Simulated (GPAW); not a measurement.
# STM contrast on Mo2CO2 MXene monolayer

Aim: Tersoff-Hamann images of Mo2CO2 MXene monolayer at several biases.

Calculated with GPAW 26.7.0; GPAW, PAW setups; layer in a repeated cell with vacuum, relaxation of atoms and in-plane cell, in the first sound run; inputs show where later runs differ.

## 1. Starting point

The cell holds 5 atoms: 2 O, 2 Mo and 1 C. Its edges and angles: a = 3.025 Å, b = 3.025 Å, c = 22.519 Å, α = 90.0°, β = 90.0°, γ = 120.0°. Vacuum lies along c.

## 2. Relaxing the atoms

Forces are removed first; all later runs use this geometry.

run.py reads:

```python
import json
import numpy as np
from ase import Atoms
from ase.filters import FrechetCellFilter
from ase.optimize import BFGS
from gpaw import GPAW, PW

slab = Atoms(
    ['O', 'Mo', 'C', 'Mo', 'O'],
    positions=[
        [-0.00000, 1.74633, 9.00000],
        [1.51237, 0.87317, 10.06604],
        [0.00000, 0.00000, 11.25952],
        [-0.00000, 1.74633, 12.45300],
        [1.51237, 0.87317, 13.51904]],
    cell=[[3.02474, 0.0, 0.0], [-1.51237, 2.6195, 0.0], [0.0, 0.0, 22.519]],
    pbc=[True, True, True])

slab.calc = GPAW(mode=PW(600), xc='PBE', kpts={'size': (12, 12, 1), 'gamma': True},
                 occupations={'name': 'fermi-dirac', 'width': 0.05}, nbands='160%',
                 convergence={'density': 1e-05}, maxiter=200,
                 symmetry={'tolerance': 1e-3}, txt='slab.txt')
result = {}
# The in-plane cell is free; stress needs a cell that repeats along all three vectors
path = []
opt = BFGS(FrechetCellFilter(slab, mask=[1, 1, 0, 0, 0, 1]), maxstep=0.2)
opt.attach(lambda: path.append((slab.get_potential_energy(), slab.positions.tolist(), slab.get_forces().tolist())))
result['relaxed'] = bool(opt.run(fmax=0.02, steps=45))
result['path'] = path
result['cell'] = slab.cell.tolist()
print('in-plane lattice', slab.cell.cellpar().round(4)[[0, 1, 5]])
energy = slab.get_potential_energy()
fermi = slab.calc.get_fermi_level()
v = slab.calc.get_electrostatic_potential().mean((0, 1)) - fermi
n = slab.calc.get_pseudo_density().mean((0, 1))
L = slab.cell[2, 2]
z = np.arange(len(v)) * L / len(v)
low, high = slab.positions[:, 2].min(), slab.positions[:, 2].max()
below, above = np.interp([low - 6.8, high + 6.8], z, v)
slopes = [np.interp(x, z, np.gradient(v, z)) for x in (low - 6.8, high + 6.8)]
eps = np.array([[slab.calc.get_eigenvalues(k, s) for k in range(len(slab.calc.get_ibz_k_points()))]
                for s in range(slab.calc.get_number_of_spins())]) - fermi
top, bottom = eps[eps < 0].max(), eps[eps > 0].min()
dipole = slab.get_dipole_moment()[2]
print(f'energy {energy:.4f} eV, Fermi level {fermi:.4f} eV, dipole {dipole:.5f} e A')
print(f'potential 6.8 A off the faces, from the Fermi level: lower {below:.4f} eV, upper {above:.4f} eV')
print(f'slope of the potential there: lower {slopes[0]:.5f}, upper {slopes[1]:.5f} eV/A')
print(f'nearest levels on the mesh: {top:.4f} and {bottom:.4f} eV')
print('magnetic moment', round(slab.get_magnetic_moment(), 3))
result.update(energy=energy, fermi=fermi, dipole=dipole, below=below, above=above, slopes=slopes, edges=[top, bottom],
              z=z.tolist(), v=v.tolist(), n=n.tolist(), positions=slab.positions.tolist(),
              forces=slab.get_forces(apply_constraint=False).tolist(), moments=slab.get_magnetic_moments().tolist())
json.dump(result, open('result.json', 'w'))
```

Command:

```sh
$ OMP_NUM_THREADS=1 OPENBLAS_NUM_THREADS=1 python run.py
```

The log of the run:

```text
Step          Energy          fmax
BFGS:    0      -46.318360        1.431532
BFGS:    1      -46.404141        0.970300
BFGS:    2      -46.462646        0.371143
BFGS:    3      -46.469224        0.268155
BFGS:    4      -46.478853        0.218540
BFGS:    5      -46.502922        0.269956
BFGS:    6      -46.512153        0.163128
BFGS:    7      -46.514370        0.057167
BFGS:    8      -46.513926        0.047810
BFGS:    9      -46.513275        0.024805
BFGS:   10      -46.513137        0.009738
in-plane lattice [  3.072   3.072 120.   ]
energy -46.5055 eV, Fermi level -1.3420 eV, dipole 0.00063 e A
potential 6.8 A off the faces, from the Fermi level: lower 6.3558 eV, upper 6.3531 eV
slope of the potential there: lower 0.00068, upper 0.00051 eV/A
nearest levels on the mesh: -0.1317 and 0.0318 eV
magnetic moment 0.0
```

It took 15 min on 1 thread of Arm Neoverse V1, shared host; peak memory 0.44 GiB.

This run has no spin polarisation, although Mo can carry a moment.

Numbers from this step:

- dipole along the normal: 6.31e-4 e·Å
- levels nearest the Fermi level on the mesh: -0.1317, 0.03175 eV from the Fermi level

Table of electrostatic potential energy of an electron (without an applied field's), less the Fermi level, planar mean by z:

```tsv
z (Å)	electrostatic potential energy of an electron (without an applied field's), less the Fermi level, planar mean (eV)
0.0	6.35
0.5	6.36
1.0	6.36
1.5	6.36
2.0	6.36
2.5	6.36
3.0	6.36
3.5	6.36
4.0	6.36
4.5	6.36
5.0	6.36
5.5	6.36
6.0	6.36
6.5	6.35
7.0	6.34
7.5	6.25
8.0	5.74
8.5	2.20
9.0	-10.7
9.5	-10.5
10.0	-24.1
10.5	-18.5
11.0	-12.0
11.5	-12.3
12.0	-17.9
12.5	-24.5
13.0	-10.9
13.5	-10.9
14.0	1.91
14.5	5.68
15.0	6.24
15.5	6.33
16.0	6.35
16.5	6.35
17.0	6.35
17.5	6.35
18.0	6.35
18.5	6.35
19.0	6.35
19.5	6.35
20.0	6.35
20.5	6.35
21.0	6.35
21.5	6.35
22.0	6.35
```

The pseudo valence density, planar mean oscillates, so the rows of the table below give means over windows of 1.23 Å about each position, cut where the curve ends. Its maxima inside the range that stand out by 2 % of the span (Å: e/Å³): 9.0: 0.917, 10.2: 1.70, 12.3: 1.70, 13.5: 0.917. Its minima: 9.5: 0.732, 11.3: 0.661, 13.0: 0.732.

Table of pseudo valence density, planar mean by z; means over each step:

```tsv
z (Å)	pseudo valence density, planar mean (e/Å³)
5.54	1.5e-5
6.77	0.00107
8.00	0.109
9.22	0.825
10.46	1.15
11.69	0.880
12.92	1.08
14.14	0.328
15.38	0.00437
16.61	5.5e-5
```

The relaxation lowered the energy of the cell by 0.205 eV (energies extrapolated to zero smearing; the optimiser's log prints free energies). The largest force left on a free atom is 0.0097 eV/Å.

## 3. Plane waves, PBE

With the geometry fixed, the planar mean of the potential gives the vacuum level on each side.

This step: GPAW, PAW setups; slab in vacuum (GPAW 26.7.0).

run.py reads:

```python
import json
import numpy as np
from ase import Atoms
from ase.dft.stm import STM
from gpaw import GPAW, PW

slab = Atoms(
    ['O', 'Mo', 'C', 'Mo', 'O'],
    positions=[
        [-0.00000, 1.77363, 9.00000],
        [1.53601, 0.88682, 10.12546],
        [-0.00000, 0.00000, 11.25008],
        [-0.00000, 1.77363, 12.37470],
        [1.53601, 0.88682, 13.50016]],
    cell=[[3.07202, 0.0, 0.0], [-1.53601, 2.66044, 0.0], [0.0, 0.0, 22.5002]],
    pbc=[True, True, False])

slab.calc = GPAW(mode=PW(500), xc='PBE', kpts={'size': (12, 12, 1), 'gamma': True},
                 occupations={'name': 'fermi-dirac', 'width': 0.05}, nbands='160%',
                 convergence={'density': 1e-05}, maxiter=200,
                 poissonsolver={'dipolelayer': 'xy'},
                 symmetry={'tolerance': 1e-3}, txt='slab.txt')
result = {}
energy = slab.get_potential_energy()
fermi = slab.calc.get_fermi_level()
v = slab.calc.get_electrostatic_potential().mean((0, 1)) - fermi
n = slab.calc.get_pseudo_density().mean((0, 1))
L = slab.cell[2, 2]
z = np.arange(len(v)) * L / len(v)
low, high = slab.positions[:, 2].min(), slab.positions[:, 2].max()
below, above = np.interp([low - 6.8, high + 6.8], z, v)
slopes = [np.interp(x, z, np.gradient(v, z)) for x in (low - 6.8, high + 6.8)]
eps = np.array([[slab.calc.get_eigenvalues(k, s) for k in range(len(slab.calc.get_ibz_k_points()))]
                for s in range(slab.calc.get_number_of_spins())]) - fermi
top, bottom = eps[eps < 0].max(), eps[eps > 0].min()
dipole = slab.get_dipole_moment()[2]
print(f'energy {energy:.4f} eV, Fermi level {fermi:.4f} eV, dipole {dipole:.5f} e A')
print(f'potential 6.8 A off the faces, from the Fermi level: lower {below:.4f} eV, upper {above:.4f} eV')
print(f'slope of the potential there: lower {slopes[0]:.5f}, upper {slopes[1]:.5f} eV/A')
print(f'nearest levels on the mesh: {top:.4f} and {bottom:.4f} eV')
print('magnetic moment', round(slab.get_magnetic_moment(), 3))
result.update(energy=energy, fermi=fermi, dipole=dipole, below=below, above=above, slopes=slopes, edges=[top, bottom],
              z=z.tolist(), v=v.tolist(), n=n.tolist(), positions=slab.positions.tolist(),
              forces=slab.get_forces(apply_constraint=False).tolist(), moments=slab.get_magnetic_moments().tolist())

# Images need the states of the whole zone, up to time reversal
slab.calc = slab.calc.fixed_density(symmetry={'point_group': False}, txt='states.txt', nbands='220%',
                                    convergence={'bands': 'CBM+0.8'})
stm = STM(slab)
result['stm'] = []
for bias in [-0.5, 0.5]:
    height = high + 3.5
    current = stm.get_averaged_current(bias, height)
    x, y, h = stm.scan(bias, current)
    i, f = divmod(height / L * stm.ldos.shape[2], 1)
    I = abs((1 - f) * stm.ldos[:, :, int(i)] + f * stm.ldos[:, :, int(i) + 1])
    print(f'bias {bias} V: mean current at 3.5 A {current:.4e}, corrugation {np.ptp(h):.4f} A')
    result['stm'].append(dict(bias=bias, current=current, h=(h - high).tolist(), I=I.tolist()))
json.dump(result, open('result.json', 'w'))
```

The log of the run:

```text
energy -45.8174 eV, Fermi level -1.3326 eV, dipole -0.00054 e A
potential 6.8 A off the faces, from the Fermi level: lower 6.3440 eV, upper 6.3574 eV
slope of the potential there: lower -0.00084, upper 0.00084 eV/A
nearest levels on the mesh: -0.1321 and 0.0319 eV
magnetic moment 0.0
bias -0.5 V: mean current at 3.5 A 4.2887e-07, corrugation 0.3442 A
bias 0.5 V: mean current at 3.5 A 5.5787e-07, corrugation 0.1521 A
```

Elapsed: 4.1 min, on 1 thread; peak memory 0.66 GiB.

Numbers from this step:

```yaml
dipole_along_the_normal: -5.43e-4 e·Å
levels_nearest_the_fermi_level_on_the_mesh: -0.1321, 0.03194 eV from the Fermi level
upper_work_function: 6.357 eV
lower_work_function: 6.344 eV
corrugation_minus_0p5: 0.3442 Å
corrugation_0p5: 0.1521 Å
```

The electrostatic potential energy of an electron (without an applied field's), less the Fermi level, planar mean by z:

z (Å), electrostatic potential energy of an electron (without an applied field's), less the Fermi level, planar mean (eV) and a bar from the least value:
```
      0.0        6.4 ##############################
      0.5        6.3 ##############################
      1.0        6.3 ##############################
      1.5        6.3 ##############################
      2.0        6.3 ##############################
      2.5        6.3 ##############################
      3.0        6.3 ##############################
      3.5        6.3 ##############################
      4.0        6.3 ##############################
      4.5        6.3 ##############################
      5.0        6.3 ##############################
      5.5        6.3 ##############################
      6.0        6.3 ##############################
      6.5        6.3 ##############################
      7.0        6.3 ##############################
      7.5        6.2 ##############################
      8.0        5.7 #############################
      8.5        2.0 ##########################
      9.0      -11.0 #############
      9.5      -10.8 #############
     10.0      -24.3 
     10.5      -18.2 ######
     11.0      -12.2 ############
     11.5      -12.2 ############
     12.0      -18.2 ######
     12.5      -24.3 
     13.0      -10.8 #############
     13.5      -11.0 #############
     14.0        2.0 ##########################
     14.5        5.7 #############################
     15.0        6.2 ##############################
     15.5        6.3 ##############################
     16.0        6.4 ##############################
     16.5        6.4 ##############################
     17.0        6.4 ##############################
     17.5        6.4 ##############################
     18.0        6.4 ##############################
     18.5        6.4 ##############################
     19.0        6.4 ##############################
     19.5        6.4 ##############################
     20.0        6.4 ##############################
     20.5        6.4 ##############################
     21.0        6.4 ##############################
     21.5        6.4 ##############################
     22.0        6.4 ##############################
```

The pseudo valence density, planar mean oscillates, so the rows of the table below give means over windows of 1.13 Å about each position, cut where the curve ends. Its maxima inside the range that stand out by 2 % of the span (Å: e/Å³): 9.0: 0.928, 10.1: 1.74, 12.4: 1.74, 13.5: 0.928. Its minima: 9.6: 0.753, 11.3: 0.661, 12.9: 0.753.

The pseudo valence density, planar mean by z; means over each step:

```tsv
z (Å)	pseudo valence density, planar mean (e/Å³)
6.21	1.5e-4
7.34	0.00887
8.47	0.402
9.60	1.07
10.73	0.936
11.86	1.02
12.99	1.000
14.12	0.327
15.25	0.00613
16.38	1.1e-4
```

Tip height over the top atom over a1 and a2. Sample bias -0.5 V, constant current at the mean current 3.5 Å over the top atom.

Ten even steps from '0' (3.40 Å) to '9' (3.74 Å):
```
0002223553222000
1023222322232012
2233211112332233
2222111112222353
2221111112223553
2321111123245554
5531111355544445
5521112555433345
5322223554344345
2223222543696345
2233224434994344
2222235434643453
2002355433334553
1013555444445553
0023334555543332
0012222555222210
```
Columns: a1 from 0 to 0.938; rows upwards: a2 from 0 to 0.938.

Local density of states summed over the bias window over a1 and a2. Sample bias -0.5 V, constant height 3.5 Å over the top atom.

Ten even steps from '_' (3.17 × 1e-7 arbitrary) to '@' (5.22 × 1e-7 arbitrary):
```
____::======++****++======::____
::::==**++==++++++==++**==::::--
====****--::::::::--****====****
====++--..........--++====**##**
======::........::======++####++
++++++::......::++++++**##%%##**
##**++::....::++**####%%%%%%%%##
##**++::..::++**##%%%%##**##%%%%
##++==----==++##%%############%%
++==++**++==++##%%##%%@@%%##%%##
====****====**%%####@@@@####%%**
==========++##%%**##%%##**%%##++
==::::==**##%%%%########%%%%##**
::__::**######%%%%##%%%%######**
____--****++**##%%%%##**++****--
____::======++######++======::__
```
Columns: a1 from 0 to 0.938; rows upwards: a2 from 0 to 0.938.

Tip height over the top atom over a1 and a2. Sample bias 0.5 V, constant current at the mean current 3.5 Å over the top atom.

Ten even steps from '0' (3.44 Å) to '9' (3.60 Å):
```
0002235885322000
0023444544432000
2235422224532233
2244112114422686
1342122124313993
3542222245338983
8852112588556655
9842124897554557
8544445875555557
3345433555696555
1233213555995553
2222238645654683
2002699655556996
0003898555558983
0003633577533630
0002213898312200
```
Columns: a1 from 0 to 0.938; rows upwards: a2 from 0 to 0.938.

Local density of states summed over the bias window over a1 and a2. Sample bias 0.5 V, constant height 3.5 Å over the top atom.

Ten even steps from '_' (4.18 × 1e-7 arbitrary) to '@' (6.33 × 1e-7 arbitrary):
```
__::--====++##%%%%##++====--::__
----==**%%##########%%**==----::
++==**@@##==++++==##@@**==++****
====%%##--::==::--##%%====##@@##
==++##==::====::==##++==**@@@@**
**####++======++####****%%@@%%**
%%%%##++::::++##%%%%##%%%%%%%%##
@@%%##==--==##%%@@%%%%%%##%%%%%%
%%############%%%%%%%%####%%%%%%
**++%%@@%%++**##%%%%%%##%%%%%%##
====****====**%%%%########%%%%**
==========**%%%%####%%####%%%%**
++----++##@@@@%%%%%%%%%%%%@@@@##
--::--**@@@@%%%%%%%%%%%%%%@@@@**
____::**##****##%%%%##****##**::
____--++====**%%@@%%**====++--__
```
Columns: a1 from 0 to 0.938; rows upwards: a2 from 0 to 0.938.

The potential is flat to 8.4e-4 eV/Å where it is read, so the vacuum is wide enough.

## 4. A changed run

One more run, with changed settings.

run.py: that of step 3 with these lines changed.

```diff
@@ -3,4 +3,4 @@
 from ase import Atoms
-from ase.dft.stm import STM
 from gpaw import GPAW, PW
+from gpaw.external import ConstantElectricField
 
@@ -15,3 +15,3 @@
     cell=[[3.07202, 0.0, 0.0], [-1.53601, 2.66044, 0.0], [0.0, 0.0, 22.5002]],
-    pbc=[True, True, False])
+    pbc=[True, True, True])
 
@@ -19,4 +19,4 @@
                  occupations={'name': 'fermi-dirac', 'width': 0.05}, nbands='160%',
-                 convergence={'density': 1e-05}, maxiter=200,
-                 poissonsolver={'dipolelayer': 'xy'},
+                 convergence={'density': 1e-05}, maxiter=75,
+                 external=ConstantElectricField(0.1, [0, 0, 1]),
                  symmetry={'tolerance': 1e-3}, txt='slab.txt')
@@ -44,16 +44,2 @@
               forces=slab.get_forces(apply_constraint=False).tolist(), moments=slab.get_magnetic_moments().tolist())
-
-# Images need the states of the whole zone, up to time reversal
-slab.calc = slab.calc.fixed_density(symmetry={'point_group': False}, txt='states.txt', nbands='220%',
-                                    convergence={'bands': 'CBM+0.8'})
-stm = STM(slab)
-result['stm'] = []
-for bias in [-0.5, 0.5]:
-    height = high + 3.5
-    current = stm.get_averaged_current(bias, height)
-    x, y, h = stm.scan(bias, current)
-    i, f = divmod(height / L * stm.ldos.shape[2], 1)
-    I = abs((1 - f) * stm.ldos[:, :, int(i)] + f * stm.ldos[:, :, int(i) + 1])
-    print(f'bias {bias} V: mean current at 3.5 A {current:.4e}, corrugation {np.ptp(h):.4f} A')
-    result['stm'].append(dict(bias=bias, current=current, h=(h - high).tolist(), I=I.tolist()))
 json.dump(result, open('result.json', 'w'))
```

The log of the run:

```text
energy -45.8191 eV, Fermi level -1.3328 eV, dipole 0.03299 e A
potential 6.8 A off the faces, from the Fermi level: lower 6.4224 eV, upper 6.2795 eV
slope of the potential there: lower 0.03163, upper 0.03329 eV/A
nearest levels on the mesh: -0.1321 and 0.0319 eV
magnetic moment 0.0
```

It took 3.6 min on 1 thread; peak memory 0.54 GiB.

The run finished. A setting was moved off its sound value on purpose, so it serves as a test and not as the result.

The fault put into the input: a field without a dipole layer in a repeating cell (field = 0.1, dipole = false and pbc_z = true).

The two runs compared:

```tsv
quantity	this run	sound run	difference
dipole along the normal (e·Å)	0.032990	-5.431e-4	0.0335
```

The two runs differ clearly in the dipole along the normal: 0.0330 e·Å against -5.4e-4 e·Å.

## 5. Summary of results

| Property | Result |
| --- | --- |
| work function, upper and lower face | 6.357 and 6.344 eV |
| dipole along the normal | -5.4e-4 e Å |
| corrugation at -0.5 V | 0.344 Å as printed, 0.16 Å or less without short-wave noise |
| corrugation at 0.5 V | 0.152 Å as printed, 0.11 Å or less without short-wave noise |

In words: At -0.5 V and 0.5 V GPAW's map carries short-wave noise, which can't be real at this height: without waves under 1.5 Å it spans 0.16 Å against 0.34 Å printed and 0.11 Å against 0.15 Å printed. The reading below uses the filtered value, which may still be too high. The corrugation at constant current is largest at -0.5 V, where the tip height varies by 0.16 Å over the cell. Negative sample bias images filled states, positive bias empty ones. The images are of Tersoff-Hamann type: an s-wave tip, no tip-sample forces, heights closer than in a microscope. The small printed dipole stands for a step of 12 meV from the lower to the upper face, and the probes find 13 meV; values this small are near the numerical noise of both. The layer's cell and atoms come from the relaxation; spin-orbit coupling and temperature are left out.

[Logs are printed without paths, hosts, clocks, repeated set-up lines and the standing remarks that a program may print on its own settings, such as how far it seeks lower states.]

[Hosts, paths, dates, database ids (printed as entryN), source tags and the programs' standing remarks are cut or masked in the printed files.]
